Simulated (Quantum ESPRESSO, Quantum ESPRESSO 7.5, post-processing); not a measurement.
# 1T-CoCl2, 1 layer: cutoff convergence

Which setting serves for 1T-CoCl2, 1 layer? The runs below step through one kind of setting.

Method: plane-wave DFT, PBE, SG15 norm-conserving pseudopotentials, in Quantum ESPRESSO 7.5.

Most raw output is cut from this account.

## 1. The starting structure

The cell holds 3 atoms: 2 Cl and 1 Co. Cell: a = 3.540 Å, b = 3.540 Å, c = 18.819 Å, α = 90.0°, β = 90.0°, γ = 120.0°. It derives from CoCl2. Vacuum lies along c.

## 2. Self-consistent run: ecutwfc 90 Ry, ecutrho 360 Ry

The first run is the reference of the series.

c0.in

```
&control
  prefix = 'c0'
  outdir = './out'
  pseudo_dir = './pseudo'
  calculation = 'scf'
  tprnfor = .true.
/
&system
  ibrav = 0
  nat = 3
  ntyp = 2
  ecutwfc = 90
  ecutrho = 360
  occupations = 'smearing'
  smearing = 'fd'
  degauss = 0.004
  assume_isolated = 'esm'
  esm_bc = 'bc1'
  nspin = 2
  starting_magnetization(2) = 0.5
/
&electrons
  conv_thr = 1e-07
  mixing_beta = 0.4
  electron_maxstep = 120
  mixing_mode = 'local-TF'
/
ATOMIC_SPECIES
  Cl  35.4500  Cl_ONCV_PBE-1.2.upf
  Co  58.9332  Co_ONCV_PBE-1.2.upf
CELL_PARAMETERS angstrom
  3.54000000000000 0.00000000000000 0.00000000000000
  -1.77000000000000 3.06572992939691 0.00000000000000
  0.00000000000000 0.00000000000000 18.81875671820065
ATOMIC_POSITIONS crystal
  Cl  0.666666666667 0.333333333333 -0.048322977587
  Co  0.000000000000 0.000000000000 0.000000000000
  Cl  0.333333333333 0.666666666667 0.048322977587
K_POINTS automatic
  12 12 1 0 0 0
```

Run with:

```sh
OMP_NUM_THREADS=1 mpirun -n 4 pw.x -nk 4 -in c0.in > c0.out
```

It took 5.5 min on 4 MPI ranks of Arm Neoverse V2, shared host; peak memory 1.2 GiB.

Numbers from this step:

- free energy: -4509.1111 eV
- energy at zero smearing: -4509.1009 eV
- Fermi energy: -5.157 eV
- magnetization: 1.04 μB
- absolute magnetization: 1.07 μB
- site moments: 0.0501, 0.8834, 0.0501 μB
- vacuum line at the lower end of the cell, over the Fermi level: 5.157 eV
- vacuum line at the upper end of the cell, over the Fermi level: 5.157 eV

Electrostatic potential energy of an electron; zero at the Fermi level. Table of potential energy, planar mean by z:

z (Å), potential energy, planar mean (eV) and a bar from the least value:
```
     -9.0        5.2 ##############################
     -8.5        5.2 ##############################
     -8.0        5.2 ##############################
     -7.5        5.2 ##############################
     -7.0        5.2 ##############################
     -6.5        5.2 ##############################
     -6.0        5.2 ##############################
     -5.5        5.2 ##############################
     -5.0        5.2 ##############################
     -4.5        5.2 ##############################
     -4.0        5.2 ##############################
     -3.5        5.1 ##############################
     -3.0        5.1 ##############################
     -2.5        4.9 ##############################
     -2.0        4.0 ############################
     -1.5       -0.9 ######################
     -1.0      -17.0 
     -0.5      -10.7 #########
      0.0       -7.3 #############
      0.5      -10.7 #########
      1.0      -17.0 
      1.5       -0.9 ######################
      2.0        4.0 ############################
      2.5        4.9 ##############################
      3.0        5.1 ##############################
      3.5        5.1 ##############################
      4.0        5.2 ##############################
      4.5        5.2 ##############################
      5.0        5.2 ##############################
      5.5        5.2 ##############################
      6.0        5.2 ##############################
      6.5        5.2 ##############################
      7.0        5.2 ##############################
      7.5        5.2 ##############################
      8.0        5.2 ##############################
      8.5        5.2 ##############################
      9.0        5.2 ##############################
```

The program's own clock; routines nest. Time by routine:

```
     routine  wall time (s)  calls
       PWSCF          327.5      1
   electrons          324.6      1
     c_bands          261.5     27
     cegterg          223.7    285
       h_psi          187.8   2739
        fftw          174.7  54056
    vloc_psi          173.2   2739
     mix_rho          30.41     27
    sum_band             23     27
        ffts          19.29   3206
    v_of_rho           8.43     28
      calbec           7.24   2779
  add_vuspsi           7.05   2739
h_psi:calbec           7.04   2739
```

The vacuum levels are read from the outermost 0.7 Å of the cell on either side.

The run needed 27 iterations to bring the estimated error under 1e-07 Ry; the largest force on any atom, held or free, is 3.35 eV/Å, so this geometry is far from relaxed and its levels are not those of the real material. The cell keeps a moment of 1.0 μB.

Inside the slab this potential holds the local part of the pseudopotentials, which can be repulsive at the nuclei; only its value in the vacuum has a meaning of its own.

## 3. Self-consistent run: ecutwfc 75 Ry, ecutrho 300 Ry

c1.in, as its differences from the input of step 2:

```diff
@@ -1,3 +1,3 @@
 &control
-  prefix = 'c0'
+  prefix = 'c1'
   outdir = './out'
@@ -11,4 +11,4 @@
   ntyp = 2
-  ecutwfc = 90
-  ecutrho = 360
+  ecutwfc = 75
+  ecutrho = 300
   occupations = 'smearing'
```

Run with:

```sh
OMP_NUM_THREADS=1 mpirun -n 4 pw.x -nk 4 -in c1.in > c1.out
```

Run time: 4.6 min. Hardware: 4 MPI ranks; peak memory 0.94 GiB; 18 min of CPU time.

Numbers from this step:

* free energy: -4509.1087 eV
* energy at zero smearing: -4509.0985 eV

The program's own clock; routines nest. Time by routine:

| routine | wall time (s) | calls |
| --- | --- | --- |
| PWSCF | 275.4 | 1 |
| electrons | 273.3 | 1 |
| c_bands | 208.4 | 44 |
| cegterg | 182 | 452 |
| h_psi | 149.2 | 3295 |
| fftw | 136.7 | 71094 |
| vloc_psi | 135 | 3295 |
| mix_rho | 31.37 | 44 |
| sum_band | 22.32 | 44 |
| ffts | 18.69 | 4783 |
| v_of_rho | 9.8 | 45 |
| calbec | 6.97 | 3335 |
| h_psi:calbec | 6.83 | 3295 |
| add_vuspsi | 6.81 | 3295 |

Counted from each run's own zero (the Fermi level), the vacuum level differs from the first run's by +0 meV.

## 4. Self-consistent run: ecutwfc 60 Ry, ecutrho 240 Ry

c2.in, as its differences from the input of step 3:

```diff
@@ -1,3 +1,3 @@
 &control
-  prefix = 'c1'
+  prefix = 'c2'
   outdir = './out'
@@ -11,4 +11,4 @@
   ntyp = 2
-  ecutwfc = 75
-  ecutrho = 300
+  ecutwfc = 60
+  ecutrho = 240
   occupations = 'smearing'
```

Run with:

```sh
OMP_NUM_THREADS=1 mpirun -n 4 pw.x -nk 4 -in c2.in > c2.out
```

Wall time 2.2 min (4 MPI ranks); peak memory 0.72 GiB; 9 min of CPU time.

Read from the output:

* free energy: -4509.1024 eV
* energy at zero smearing: -4509.0922 eV
* site moments: 0.0502, 0.8831, 0.0502 μB

The program's own clock; routines nest. Time by routine:

```csv
routine,wall time (s),calls
PWSCF,133.9,1
electrons,132.4,1
c_bands,107.9,25
cegterg,94.21,260
h_psi,76.09,2519
vloc_psi,68.81,2519
fftw,68.46,49270
mix_rho,10.93,25
sum_band,9.15,25
ffts,6.3,2520
v_of_rho,3.86,26
calbec,3.61,2559
h_psi:calbec,3.51,2519
add_vuspsi,3.5,2519
```

Counted from each run's own zero (the Fermi level), the vacuum level differs from the first run's by -0 meV.

## 5. Ground state: ecutwfc 51 Ry, ecutrho 204 Ry

c3.in, as its differences from the input of step 4:

```diff
@@ -1,3 +1,3 @@
 &control
-  prefix = 'c2'
+  prefix = 'c3'
   outdir = './out'
@@ -11,4 +11,4 @@
   ntyp = 2
-  ecutwfc = 60
-  ecutrho = 240
+  ecutwfc = 51
+  ecutrho = 204
   occupations = 'smearing'
```

Run with:

```sh
OMP_NUM_THREADS=1 mpirun -n 4 pw.x -nk 4 -in c3.in > c3.out
```

It took 93 s on 4 MPI ranks; peak memory 0.6 GiB; 6.2 min of CPU time.

Numbers from this step:

```
free energy                                                    : -4508.9843 eV
energy at zero smearing                                        : -4508.9742 eV
Fermi energy                                                   : -5.156 eV
magnetization                                                  : 1.03 μB
site moments                                                   : 0.0504, 0.8804, 0.0504 μB
vacuum line at the lower end of the cell, over the Fermi level : 5.156 eV
vacuum line at the upper end of the cell, over the Fermi level : 5.156 eV
```

The program's own clock; routines nest. Time by routine:

```csv
routine,wall time (s),calls
PWSCF,92.64,1
electrons,91.59,1
c_bands,70.45,29
cegterg,60.98,300
h_psi,47.07,2461
vloc_psi,41.33,2461
fftw,40.75,50704
mix_rho,11.01,29
sum_band,6.47,29
ffts,6.33,3384
v_of_rho,3.25,30
calbec,2.85,2501
h_psi:calbec,2.77,2461
add_vuspsi,2.74,2461
```

Counted from each run's own zero (the Fermi level), the vacuum level differs from the first run's by -1 meV.

## 6. SCF with pw.x: ecutwfc 42 Ry, ecutrho 168 Ry

c4.in, as its differences from the input of step 5:

```diff
@@ -1,3 +1,3 @@
 &control
-  prefix = 'c3'
+  prefix = 'c4'
   outdir = './out'
@@ -11,4 +11,4 @@
   ntyp = 2
-  ecutwfc = 51
-  ecutrho = 204
+  ecutwfc = 42
+  ecutrho = 168
   occupations = 'smearing'
```

Run with:

```sh
OMP_NUM_THREADS=1 mpirun -n 4 pw.x -nk 4 -in c4.in > c4.out
```

Elapsed: 75 s, on 4 MPI ranks; peak memory 0.46 GiB; 5 min of CPU time.

This step gave:

```
free energy                                                    : -4506.9018 eV
energy at zero smearing                                        : -4506.8923 eV
Fermi energy                                                   : -5.165 eV
magnetization                                                  : 1.02 μB
absolute magnetization                                         : 1.05 μB
site moments                                                   : 0.0527, 0.8586, 0.0527 μB
vacuum line at the lower end of the cell, over the Fermi level : 5.165 eV
vacuum line at the upper end of the cell, over the Fermi level : 5.165 eV
```

The program's own clock; routines nest. Time by routine:

```csv
routine,wall time (s),calls
PWSCF,74.21,1
electrons,73.35,1
c_bands,59.36,26
cegterg,52.3,270
h_psi,42,2253
fftw,38.73,48172
vloc_psi,37.92,2253
mix_rho,6.71,26
sum_band,5.13,26
ffts,3.78,2923
calbec,2.04,2293
h_psi:calbec,1.98,2253
add_vuspsi,1.94,2253
v_of_rho,1.92,27
```

Counted from each run's own zero (the Fermi level), the vacuum level differs from the first run's by +8 meV.

## 7. Self-consistent run: ecutwfc 33 Ry, ecutrho 132 Ry

c5.in, as its differences from the input of step 6:

```diff
@@ -1,3 +1,3 @@
 &control
-  prefix = 'c4'
+  prefix = 'c5'
   outdir = './out'
@@ -11,4 +11,4 @@
   ntyp = 2
-  ecutwfc = 42
-  ecutrho = 168
+  ecutwfc = 33
+  ecutrho = 132
   occupations = 'smearing'
```

Run with:

```sh
OMP_NUM_THREADS=1 mpirun -n 4 pw.x -nk 4 -in c5.in > c5.out
```

Elapsed: 48 s, on 4 MPI ranks; peak memory 0.39 GiB.

Read from the output:

| Quantity | Value |
| --- | --- |
| free energy | -4491.4652 eV |
| energy at zero smearing | -4491.4566 eV |
| Fermi energy | -5.149 eV |
| magnetization | 1 μB |
| absolute magnetization | 1.03 μB |
| site moments | 0.0647, 0.8053, 0.0647 μB |
| vacuum line at the lower end of the cell, over the Fermi level | 5.149 eV |
| vacuum line at the upper end of the cell, over the Fermi level | 5.149 eV |

The program's own clock; routines nest. Time by routine:

```csv
routine,wall time (s),calls
PWSCF,47.92,1
electrons,47.34,1
c_bands,36.4,32
cegterg,32.69,330
h_psi,25.38,2070
fftw,22.45,52406
vloc_psi,22.42,2070
mix_rho,5.34,32
sum_band,3.61,32
ffts,2.91,3417
v_of_rho,1.77,33
calbec,1.48,2110
h_psi:calbec,1.44,2070
add_vuspsi,1.4,2070
```

Counted from each run's own zero (the Fermi level), the vacuum level differs from the first run's by -8 meV.

## 8. Self-consistent run: ecutwfc 27 Ry, ecutrho 108 Ry

c6.in, as its differences from the input of step 7:

```diff
@@ -1,3 +1,3 @@
 &control
-  prefix = 'c5'
+  prefix = 'c6'
   outdir = './out'
@@ -11,4 +11,4 @@
   ntyp = 2
-  ecutwfc = 33
-  ecutrho = 132
+  ecutwfc = 27
+  ecutrho = 108
   occupations = 'smearing'
```

Run with:

```sh
OMP_NUM_THREADS=1 mpirun -n 4 pw.x -nk 4 -in c6.in > c6.out
```

Run time: 42 s. Hardware: 4 MPI ranks; peak memory 0.31 GiB.

This step gave:

- free energy: -4455.5848 eV
- energy at zero smearing: -4455.5786 eV
- Fermi energy: -5.271 eV
- absolute magnetization: 1.02 μB
- site moments: 0.0766, 0.7679, 0.0766 μB
- vacuum line at the lower end of the cell, over the Fermi level: 5.270 eV
- vacuum line at the upper end of the cell, over the Fermi level: 5.270 eV

The program's own clock; routines nest. Time by routine:

```csv
routine,wall time (s),calls
PWSCF,41.61,1
electrons,41.12,1
c_bands,31.76,33
cegterg,28.76,340
h_psi,23,2092
fftw,20.97,54414
vloc_psi,20.71,2092
mix_rho,4.47,33
sum_band,3.3,33
ffts,2.51,3678
v_of_rho,1.4,34
calbec,1.15,2132
h_psi:calbec,1.12,2092
add_vuspsi,1.08,2092
```

Counted from each run's own zero (the Fermi level), the vacuum level differs from the first run's by +113 meV.

## 9. The series side by side

All levels:

```csv
level,vacuum level over the Fermi level (eV),its change from the first (meV),energy from the first (meV an atom),SCF iterations,wall time (s),peak memory (GiB),CPU time (s)
"ecutwfc 90 Ry, ecutrho 360 Ry",5.157,0,0,27,328,1.24,1312
"ecutwfc 75 Ry, ecutrho 300 Ry",5.157,0.3943,0.796,44,275.9,0.94,1103
"ecutwfc 60 Ry, ecutrho 240 Ry",5.157,-0.5,2.895,25,134.4,0.72,537.2
"ecutwfc 51 Ry, ecutrho 204 Ry",5.157,-0.5,42.23,29,93.19,0.6,372.4
"ecutwfc 42 Ry, ecutrho 168 Ry",5.165,8.448,736.2,26,74.75,0.46,298.6
"ecutwfc 33 Ry, ecutrho 132 Ry",5.149,-7.836,5881,32,48.47,0.39,193.5
"ecutwfc 27 Ry, ecutrho 108 Ry",5.27,113.4,17841,33,42.16,0.31,168.3
```

## 10. Summary of results

- vacuum level over the Fermi level, ecutwfc 90 Ry, ecutrho 360 Ry: 5.157 eV
- cheapest step of the main series that, with all steps before it, keeps the vacuum level within 20 meV of the first: ecutwfc 33 Ry, ecutrho 132 Ry: -8 meV, 3.2 min of CPU time against 22 min
- setting with the largest shift of the level: ecutwfc 27 Ry, ecutrho 108 Ry: +113 meV

In words: The cheapest step of the main series that, with all steps before it, keeps the vacuum level within 20 meV of the first is ecutwfc 33 Ry, ecutrho 132 Ry: -8 meV, 3.2 min of CPU time against 22 min. Over the series the energy moves by up to 17841 meV an atom and the vacuum level by up to 113 meV. At the customary cutoff (third row) the total energy is still 2.9 meV an atom off while the level is within 1 meV. The times come from a shared host and are rough. Peak memory is sampled during the run and can miss the peak. The geometry is as built, not relaxed.

[Logs are printed without paths, hosts, clocks, repeated set-up lines and the standing remarks that a program may print on its own settings, such as how far it seeks lower states.]

[Hosts, paths, dates, database ids (printed as entryN), source tags and the programs' standing remarks are cut or masked in the printed files.]

[Maps of the electrostatic potential energy from the unnamed code leave out the sawtooth potential of an applied field or a dipole correction, so their vacuum need not be flat; planar profiles and work functions include it.]
